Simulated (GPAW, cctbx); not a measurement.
# Reading charge transfer from structure factors

KVF3, Pm-3m (no. 221), a = 4.1683 Å, b = 4.1683 Å, c = 4.1683 Å, α = 90.00°, β = 90.00°, γ = 90.00°.

```
atom  mult.    x    y    z
  V1      1  1/2  1/2  1/2
  K1      1    0    0    0
  F1      3    0  1/2  1/2
```

The structure was built from the perovskite structure type, with a starting volume within about 10 % of a database entry's, and then relaxed; it need not be the stable form.

Absolute values of the static structure factors of the conventional cell from DFT (PBE, GPAW) against free spherical atoms, in electrons:

```csv
hkl,d (Å),free atoms,crystal
010,4.168,11.58,11.94
011,2.947,25.41,25.31
111,2.407,16.39,16.90
020,2.084,46.20,46.77
021,1.864,8.61,8.79
121,1.702,20.18,20.20
022,1.474,36.54,36.67
122,1.389,6.93,7.03
030,1.389,6.93,6.85
031,1.318,17.42,17.34
```

**Question.** Which way does charge move, and which reflections show it best?

Project each element's phase sum on the total phase. |F| rises if density moves to atoms that scatter in phase and falls if it moves to atoms that scatter against it; the rule is for low angles, since changes of shape take over beyond. Where all elements are in phase the terms compete, and the compactness of the donor's and the acceptor's density matters too.

| hkl | V in phase | K in phase | F in phase | change (e) | (%) |
| --- | --- | --- | --- | --- | --- |
| 010 | +1.0 | -1.0 | +1.0 | +0.35 | +3.1 |
| 011 | +1.0 | +1.0 | -1.0 | -0.10 | -0.4 |
| 111 | -1.0 | +1.0 | +3.0 | +0.51 | +3.1 |
| 020 | +1.0 | +1.0 | +3.0 | +0.56 | +1.2 |
| 021 | +1.0 | -1.0 | +1.0 | +0.19 | +2.2 |
| 121 | +1.0 | +1.0 | -1.0 | +0.03 | +0.1 |
| 022 | +1.0 | +1.0 | +3.0 | +0.13 | +0.4 |
| 122 | +1.0 | -1.0 | +1.0 | +0.09 | +1.3 |

Low-angle reflections that set elements apart and change by more than 0.05 e: 010, 011, 111 and 021 (121 hardly moves and tells little). The signs fit a gain of density on F and a loss on V and K. The best witness is 111, +3.1 %, where F enters with +3.0. The real-space density agrees: Voronoi charges V +0.03, K +0.28, F -0.10 e. The shortest bond, V–F, has Δρ = -0.05 e/Å³ at its midpoint, a depletion. Limits: a ferromagnetic start is the only order tried, and the real ground state may be antiferromagnetic or insulating; no Hubbard U on V.

Run times and hardware (KVF3), on shared hosts:

| program | run | level | atoms | k-mesh | cutoff | hardware | wall time |
| --- | --- | --- | --- | --- | --- | --- | --- |
| GPAW | relaxation | PBE, spin-polarised | 5 | 4×4×4 | 900 eV | 4 MPI ranks of Intel Xeon at 2.60GHz (Ice Lake) | 50 s |
| GPAW | SCF and density | PBE, spin-polarised | 5 | 5×5×5 | 550 eV | 4 MPI ranks of Intel Xeon at 2.60GHz (Ice Lake) | 12 s |
| cctbx | structure factors | – | – | – | – | 1 thread of Intel Xeon at 2.60GHz (Ice Lake) | 0.24 s |

Each time is that of one step. Some steps read the files of earlier runs, which need not all be listed here.

[Outputs are excerpts: Python notices, other lines and further rows are left out; steps that failed or that the build refused (PBEsol, TPSS) are not shown.]

[Logs are printed without paths, hosts, clocks, repeated set-up lines and the standing remarks that a program may print on its own settings, such as how far it seeks lower states.]
